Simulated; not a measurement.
# Grüneisen parameters and expansion of B2O (hypothetical, Fm-3m), part 3 of 4

Aim: how the vibrations of B2O (hypothetical) shift with volume, and the expansion that follows. The crystal structure is hypothetical: it was made by swapping elements on a known structure type.

DFT PBEsol, scalar-relativistic, plane waves, PAW.

So far, lowest frequency on the path (cm⁻¹): step 6 (lattice dynamics at this volume, V/V0 1) -885.

## (7) A cell at another volume, V/V0 1.015

Symmetry fixes every atom, so a single point at the scaled cell gives the energy and pressure of this member.

The cell differs from the one that the last finished run ended in (a 3.415 → 3.432 Å, b 3.415 → 3.432 Å, c 3.415 → 3.432 Å).

Input file input.yaml:

```yaml
crystal:
  lattice:
    - [0.0, 2.4269207436, 2.4269207436]
    - [2.4269207436, 0.0, 2.4269207436]
    - [2.4269207436, 2.4269207436, 0.0]
  atoms:
    - { symbol: B, position: [0.25, 0.25, 0.25] }
    - { symbol: B, position: [0.75, 0.75, 0.75] }
    - { symbol: O, position: [0.0, 0.0, 0.0] }
kpoints:
  mp_grid: { grid: [16, 16, 16] }
hamiltonian:
  xc: pbesol
scf:
  occupations: { method: methfessel_paxton, width: 0.15 }
output:
  forces: true
  stress: true
  eigenvalues: true
```

The run is started by

```sh
$ dft run input.yaml --threads 4 --pin off --max-ram 8192MiB --backend cpu --events-out ev --progress --plain --runs-dir out
```

Numbers of over 12 decimals in the logs are rounded to 6 here.

Output:

```text
[...]
Crystal: 3 atoms, lattice volume = 28.589 Å³
Basis set: ecut = 420 eV, 537 PW (Γ), exchange–correlation on 48×48×48 points (8 copies of the dense FFT grid, shifted against one another)
Bands: 10, of which v1, the nominal top of the filled ones, is band 6 counted from 1 (5 counted from 0)
Symmetry: 48 space group operations
[...]
k-points: 145 of 4096
[...]
SCF iter   1: F=—  HF=-856.864786 eV  |F-HF|=—  |Δ(HF+E_count)|=         —  Δρ=2.57e-2  dr2=1.95e-1  ethr=1.77e-3  ⟨swp⟩=4.7  Hψ=8248  notcnv=0
[...]
SCF iter   6: F=-856.833540 eV  HF=-856.833540 eV  |F-HF|=8.71e-11  |Δ(HF+E_count)|=   8.67e-9  S|Δr|=    0.00e0  Δρ=9.58e-7  dr2=1.76e-10  ethr=4.19e-10  ⟨swp⟩=2.0  Hψ=4779  notcnv=0
SCF 1 converged in 6 iterations: F = -856.833540 eV  dr2 = 1.76e-10
[...]
SCF converged after 6 iterations
[...]
Free energy (F): -856.833540 eV
[...]
Internal energy: -856.836419 eV  (E = F + TS)
E sigma→0 (E₀):  -856.834259 eV
Entropy (-TS):   0.002880 eV (0.960 meV/atom)
Fermi energy:    7.516258 eV
[...]
--- Stress (GPa, compression-positive) ---
       -1.057026      -0.000000       0.000000
        0.000000      -1.057026       0.000000
       -0.000000      -0.000000      -1.057026
  P = ⅓ Tr σ = -1.0570 GPa (-10.570 kbar)
--- Band table (eV; the first three rows and the last of 145) ---
[...]
```

Elapsed: 0.63 s, on 4 threads of Arm Neoverse V2, shared host; peak memory 0.32 GiB.

Numbers from this step:

* pressure: -1.057 GPa
* volume per atom: 9.530 Å³

The run ends at a pressure of -1.06 GPa.

## (8) Phonons, V/V0 1.015

Phonons at this volume give one point of F(V, T); meshes stay fixed along the series.

input.yaml, the sections that differ from step 7:

```yaml
output:
  eigenvalues: true
phonons:
  method: dfpt
  qmesh: [4, 4, 4]
  temperatures: { t_max: 1000, t_step: 50 }
  qpath:
    path:
      - [[0.0, 0.0, 0.0], [0.5, 0.0, 0.5], [0.625, 0.25, 0.625]]
      - [[0.375, 0.375, 0.75], [0.0, 0.0, 0.0], [0.5, 0.5, 0.5], [0.5, 0.25, 0.75], [0.5, 0.0, 0.5]]
    npoints: 10
# crystal, kpoints, hamiltonian, scf: as in step 7
```

Output:

```text
[...]
Crystal: 3 atoms, lattice volume = 28.589 Å³
Basis set: ecut = 420 eV, 537 PW (Γ), exchange–correlation on 48×48×48 points (8 copies of the dense FFT grid, shifted against one another)
Bands: 10, of which v1, the nominal top of the filled ones, is band 6 counted from 1 (5 counted from 0)
Symmetry: 48 space group operations
k-points: 145 of 4096
[...]
Fermi energy:    7.516254 eV
[...]
--- Band table (eV; the first three rows and the last of 145) ---
[...]
ASR residual: 1.821e-5 → 0.000e0 eV/Å²; symmetrization residual: 6.595e-7 eV/Å²
  ASR residual per site (eV/Å²): 1.82e-5 1.82e-5 7.63e-6
  Γ frequencies (cm⁻¹): -564.77 -564.77 -564.77 -427.08 -427.08 -427.08 0.00 0.00 0.00
--- Phonons (arbitrary-q DFPT): 8 irreducible q on the 4×4×4 mesh ---
[...]
interpolated dispersion: 62 rows × 9 modes
[...]
[key lines of the parts left out:]
SCF converged after 7 iterations
Free energy (F): -856.833540 eV
```

Run time: 3.1 min. Hardware: 4 threads; peak memory 3 GiB.

No LO-TO term. The phonon branches at the labelled points (cm⁻¹):

```tsv
point	branch 1	branch 2	branch 3	branch 4	branch 5	branch 6	branch 7	branch 8	branch 9
Γ	-565	-565	-565	-427	-427	-427	0	0	0
halfway	-685	-665	-665	-428	-369	-369	-323	-199	-199
X	-778	-778	-761	-511	-360	-327	-327	-259	-259
halfway	-774	-771	-766	-522	-405	-359	-351	-283	-222
U	-783	-766	-720	-542	-452	-401	-396	-333	-209
jump to K	-783	-766	-720	-542	-452	-401	-396	-333	-209
halfway	-672	-638	-567	-439	-412	-380	-346	-280	-210
Γ	-565	-565	-565	-427	-427	-427	0	0	0
halfway	-649	-594	-594	-404	-396	-396	-264	-264	-210
L	-860	-673	-673	-527	-474	-474	-335	-335	-300
halfway	-827	-704	-646	-527	-474	-454	-378	-363	-247
W	-811	-811	-675	-555	-473	-451	-370	-370	-182
halfway	-794	-787	-730	-532	-431	-391	-362	-305	-200
X	-778	-778	-761	-511	-360	-327	-327	-259	-259
```

The phonon branches as a text plot (rows in cm⁻¹):

```
    -18 |**                          ****
    -54 |                           **  **
    -90 | **                         *    *
   -125 |   *                     ***    *
   -161 |  * **                  ****     **
   -197 |      *        ***     *           *           *******
   -233 |   *   ****  **   ***** ***       *          **       *
   -269 |           ****        *           ***    ***         **
   -304 |    **         *      * *           ******          **
   -340 |      ********* **  ** *              *******      * ***
   -376 |   ***** ******** **   ****                *************
   -412 |*********     ** ** ******************             ***
   -448 |         **     ****** *             **    **********
   -483 |           *          *               *************
   -519 |            ****   ***                 ********      ***
   -555 |**              ***   ***********              ******
   -591 |  **                **   ***    *****
   -627 |    **             *   **         *  *
   -663 |      *           *   **           *  *************
   -698 |      **            ***             *       **     **
   -734 |       **       ** ***                        *      *
   -770 |        ************                 *         *     ***
   -806 |                                      *       ********
   -842 |                                       *******
         Γ           X  U|K            Γ         L        W     X
```

The lowest solved frequency is -860 cm⁻¹, so the cell is unstable here and gives no valid free energy.

## (9) Single point at a scaled cell, V/V0 0.985

Symmetry fixes every atom, so a single point at the scaled cell gives the energy and pressure of this member.

input.yaml, the sections that differ from step 8:

```yaml
crystal:
  lattice:
    - [0.0, 2.4027706764, 2.4027706764]
    - [2.4027706764, 0.0, 2.4027706764]
    - [2.4027706764, 2.4027706764, 0.0]
  atoms:
    - { symbol: B, position: [0.25, 0.25, 0.25] }
    - { symbol: B, position: [0.75, 0.75, 0.75] }
    - { symbol: O, position: [0.0, 0.0, 0.0] }
output:
  forces: true
  stress: true
  eigenvalues: true
# kpoints, hamiltonian, scf: as in step 8
# phonons: removed
```

Output:

```text
[...]
Crystal: 3 atoms, lattice volume = 27.744 Å³
Basis set: ecut = 420 eV, 537 PW (Γ), exchange–correlation on 48×48×48 points (8 copies of the dense FFT grid, shifted against one another)
Bands: 10, of which v1, the nominal top of the filled ones, is band 6 counted from 1 (5 counted from 0)
Symmetry: 48 space group operations
[...]
k-points: 145 of 4096
[...]
Internal energy: -856.835458 eV  (E = F + TS)
E sigma→0 (E₀):  -856.834005 eV
Entropy (-TS):   0.001937 eV (0.646 meV/atom)
Fermi energy:    7.890139 eV
[...]
--- Stress (GPa, compression-positive) ---
        1.104507      -0.000000       0.000000
       -0.000000       1.104507      -0.000000
        0.000000      -0.000000       1.104507
  P = ⅓ Tr σ = 1.1045 GPa (11.045 kbar)
--- Band table (eV; the first three rows and the last of 145) ---
[...]
[key lines of the parts left out:]
SCF converged after 6 iterations
Free energy (F): -856.833521 eV
```

Wall time 0.64 s (4 threads); peak memory 0.32 GiB.

The run ends at a pressure of 1.10 GPa.

## (10) Lattice dynamics at this volume, V/V0 0.985

The same q-mesh and k-mesh are kept at every volume, so that much of their error can cancel in the differences.

input.yaml, the sections that differ from step 9:

```yaml
output:
  eigenvalues: true
phonons:
  method: dfpt
  qmesh: [4, 4, 4]
  temperatures: { t_max: 1000, t_step: 50 }
  qpath:
    path:
      - [[0.0, 0.0, 0.0], [0.5, 0.0, 0.5], [0.625, 0.25, 0.625]]
      - [[0.375, 0.375, 0.75], [0.0, 0.0, 0.0], [0.5, 0.5, 0.5], [0.5, 0.25, 0.75], [0.5, 0.0, 0.5]]
    npoints: 10
# crystal, kpoints, hamiltonian, scf: as in step 9
```

Output:

```text
[...]
Crystal: 3 atoms, lattice volume = 27.744 Å³
Basis set: ecut = 420 eV, 537 PW (Γ), exchange–correlation on 48×48×48 points (8 copies of the dense FFT grid, shifted against one another)
Bands: 10, of which v1, the nominal top of the filled ones, is band 6 counted from 1 (5 counted from 0)
Symmetry: 48 space group operations
k-points: 145 of 4096
[...]
Fermi energy:    7.890135 eV
[...]
--- Band table (eV; the first three rows and the last of 145) ---
[...]
ASR residual: 2.917e-5 → 0.000e0 eV/Å²; symmetrization residual: 5.827e-7 eV/Å²
  ASR residual per site (eV/Å²): 9.76e-6 9.76e-6 2.92e-5
  Γ frequencies (cm⁻¹): -598.39 -598.39 -598.39 -458.72 -458.72 -458.72 0.00 0.00 0.00
--- Phonons (arbitrary-q DFPT): 8 irreducible q on the 4×4×4 mesh ---
[...]
interpolated dispersion: 62 rows × 9 modes
[...]
[key lines of the parts left out:]
SCF converged after 7 iterations
Free energy (F): -856.833521 eV
```

Wall time 3.1 min (4 threads); peak memory 2.9 GiB.

The lowest solved frequency is -910 cm⁻¹, so the cell is unstable here and gives no valid free energy.

## (11) A cell at another volume, V/V0 1.03

Symmetry fixes every atom, so a single point at the scaled cell gives the energy and pressure of this member.

The cell differs from the one that the last finished run ended in (a 3.398 → 3.449 Å, b 3.398 → 3.449 Å, c 3.398 → 3.449 Å).

input.yaml, the sections that differ from step 10:

```yaml
crystal:
  lattice:
    - [0.0, 2.4388176041, 2.4388176041]
    - [2.4388176041, 0.0, 2.4388176041]
    - [2.4388176041, 2.4388176041, 0.0]
  atoms:
    - { symbol: B, position: [0.25, 0.25, 0.25] }
    - { symbol: B, position: [0.75, 0.75, 0.75] }
    - { symbol: O, position: [0.0, 0.0, 0.0] }
output:
  forces: true
  stress: true
  eigenvalues: true
  write_density: true
  write_potential: true
  elf: true
  volumetric_format: npy
# kpoints, hamiltonian, scf: as in step 10
# phonons: removed
```

Output:

```text
[...]
Crystal: 3 atoms, lattice volume = 29.011 Å³
Basis set: ecut = 420 eV, 537 PW (Γ), exchange–correlation on 48×48×48 points (8 copies of the dense FFT grid, shifted against one another)
Bands: 10, of which v1, the nominal top of the filled ones, is band 6 counted from 1 (5 counted from 0)
Symmetry: 48 space group operations
[...]
k-points: 145 of 4096
[...]
Internal energy: -856.832361 eV  (E = F + TS)
E sigma→0 (E₀):  -856.830167 eV
Entropy (-TS):   0.002925 eV (0.975 meV/atom)
Fermi energy:    7.336377 eV
[...]
--- Stress (GPa, compression-positive) ---
       -2.074748       0.000000       0.000000
        0.000000      -2.074748      -0.000000
        0.000000       0.000000      -2.074748
  P = ⅓ Tr σ = -2.0747 GPa (-20.747 kbar)
--- Band table (eV; the first three rows and the last of 145) ---
[...]
[key lines of the parts left out:]
SCF converged after 6 iterations
Free energy (F): -856.829435 eV
```

The job ended after 0.83 s (4 threads; peak memory 0.32 GiB).

The run ends at a pressure of -2.07 GPa.

## (12) Lattice dynamics at this volume, V/V0 1.03

The same q-mesh and k-mesh are kept at every volume, so that much of their error can cancel in the differences.

input.yaml, the sections that differ from step 11:

```yaml
output:
  eigenvalues: true
phonons:
  method: dfpt
  qmesh: [4, 4, 4]
  temperatures: { t_max: 1000, t_step: 50 }
  qpath:
    path:
      - [[0.0, 0.0, 0.0], [0.5, 0.0, 0.5], [0.625, 0.25, 0.625]]
      - [[0.375, 0.375, 0.75], [0.0, 0.0, 0.0], [0.5, 0.5, 0.5], [0.5, 0.25, 0.75], [0.5, 0.0, 0.5]]
    npoints: 10
# crystal, kpoints, hamiltonian, scf: as in step 11
```

Output:

```text
[...]
Crystal: 3 atoms, lattice volume = 29.011 Å³
Basis set: ecut = 420 eV, 537 PW (Γ), exchange–correlation on 48×48×48 points (8 copies of the dense FFT grid, shifted against one another)
Bands: 10, of which v1, the nominal top of the filled ones, is band 6 counted from 1 (5 counted from 0)
Symmetry: 48 space group operations
k-points: 145 of 4096
[...]
Fermi energy:    7.336374 eV
[...]
--- Band table (eV; the first three rows and the last of 145) ---
[...]
ASR residual: 2.064e-5 → 0.000e0 eV/Å²; symmetrization residual: 7.174e-7 eV/Å²
  ASR residual per site (eV/Å²): 2.06e-5 2.06e-5 1.73e-5
  Γ frequencies (cm⁻¹): -549.29 -549.29 -549.29 -411.57 -411.57 -411.57 0.00 0.00 0.00
--- Phonons (arbitrary-q DFPT): 8 irreducible q on the 4×4×4 mesh ---
[...]
interpolated dispersion: 62 rows × 9 modes
[...]
[key lines of the parts left out:]
SCF converged after 7 iterations
Free energy (F): -856.829435 eV
```

Elapsed: 3.1 min, on 4 threads; peak memory 3 GiB.

No LO-TO term. Phonon branches along the path, in cm⁻¹:

```tsv
point	branch 1	branch 2	branch 3	branch 4	branch 5	branch 6	branch 7	branch 8	branch 9
Γ	-549	-549	-549	-412	-412	-412	0	0	0
halfway	-658	-644	-644	-409	-356	-356	-309	-195	-195
X	-756	-756	-734	-491	-348	-312	-312	-252	-252
halfway	-750	-747	-744	-502	-391	-344	-337	-276	-217
U	-759	-747	-701	-520	-435	-386	-380	-325	-204
jump to K	-759	-747	-701	-520	-435	-386	-380	-325	-204
halfway	-649	-618	-550	-423	-398	-366	-336	-269	-206
Γ	-549	-549	-549	-412	-412	-412	0	0	0
halfway	-624	-577	-577	-388	-383	-383	-257	-257	-204
L	-834	-650	-650	-504	-459	-459	-324	-324	-287
halfway	-802	-686	-629	-505	-456	-440	-363	-352	-239
W	-788	-788	-657	-529	-457	-434	-359	-359	-180
halfway	-772	-760	-710	-510	-417	-374	-350	-297	-197
X	-756	-756	-734	-491	-348	-312	-312	-252	-252
```

The phonon branches as a text plot (rows in cm⁻¹):

```
    -17 |*                            ***
    -52 | *                          *  **
    -87 | **                        **    *
   -122 |   *                     ***    *
   -156 |  * **                  ****     **
   -191 |      *        ***     *           *            ******
   -226 |   *   ****  **   ***** ***       *          ***      *
   -261 |    **     ****        *           ***    ***         **
   -295 |      *     *  *      * *           ******          **
   -330 |       ***** ** **  ** *              *******      * ***
   -365 |   **** ****** *****   ****                *************
   -400 |*********     ** ** ******************             ***
   -434 |         **     ****** *             **    **********
   -469 |           *        ***               *************
   -504 |            ********                   *********    ****
   -539 |**                    ***********               ****
   -573 |  **                **   ***    ****
   -608 |    **             *   **         ****
   -643 |      *           *   **              *************
   -678 |       *            ***             *       **     **
   -712 |       **       ** ***               *        *      *
   -747 |         ***********                           *     ***
   -782 |                                      *       ********
   -817 |                                       *******
         Γ           X  U|K            Γ         L        W     X
```

The lowest solved frequency is -834 cm⁻¹, so the cell is unstable here and gives no valid free energy.

## (13) Single point at a scaled cell, V/V0 0.97

Symmetry fixes every atom, so a single point at the scaled cell gives the energy and pressure of this member.

The cell differs from the one that the last finished run ended in (a 3.449 → 3.381 Å, b 3.449 → 3.381 Å, c 3.449 → 3.381 Å).

input.yaml, the sections that differ from step 12:

```yaml
crystal:
  lattice:
    - [0.0, 2.3905114291, 2.3905114291]
    - [2.3905114291, 0.0, 2.3905114291]
    - [2.3905114291, 2.3905114291, 0.0]
  atoms:
    - { symbol: B, position: [0.25, 0.25, 0.25] }
    - { symbol: B, position: [0.75, 0.75, 0.75] }
    - { symbol: O, position: [0.0, 0.0, 0.0] }
output:
  forces: true
  stress: true
  eigenvalues: true
# kpoints, hamiltonian, scf: as in step 12
# phonons: removed
```

Output:

```text
[...]
Crystal: 3 atoms, lattice volume = 27.321 Å³
Basis set: ecut = 420 eV, 531 PW (Γ), exchange–correlation on 48×48×48 points (8 copies of the dense FFT grid, shifted against one another)
Bands: 10, of which v1, the nominal top of the filled ones, is band 6 counted from 1 (5 counted from 0)
Symmetry: 48 space group operations
[...]
k-points: 145 of 4096
[...]
Internal energy: -856.830328 eV  (E = F + TS)
E sigma→0 (E₀):  -856.829404 eV
Entropy (-TS):   0.001231 eV (0.410 meV/atom)
Fermi energy:    8.084951 eV
[...]
--- Stress (GPa, compression-positive) ---
        2.245044       0.000000      -0.000000
        0.000000       2.245044      -0.000000
        0.000000      -0.000000       2.245044
  P = ⅓ Tr σ = 2.2450 GPa (22.450 kbar)
--- Band table (eV; the first three rows and the last of 145) ---
[...]
[key lines of the parts left out:]
SCF converged after 6 iterations
Free energy (F): -856.829096 eV
```

The job ended after 0.62 s (4 threads; peak memory 0.32 GiB; 2 s of CPU time).

The run ends at a pressure of 2.25 GPa.

(Part 3 of 4 ends here.)

[Logs are printed without paths, hosts, clocks, repeated set-up lines and the standing remarks that a program may print on its own settings, such as how far it seeks lower states.]

[Hosts, paths, dates, database ids (printed as entryN), source tags and the programs' standing remarks are cut or masked in the printed files.]

[A step with changed settings may run another functional than the one named; its input shows which.]

[Of the runs on displaced cells, only some may be shown.]
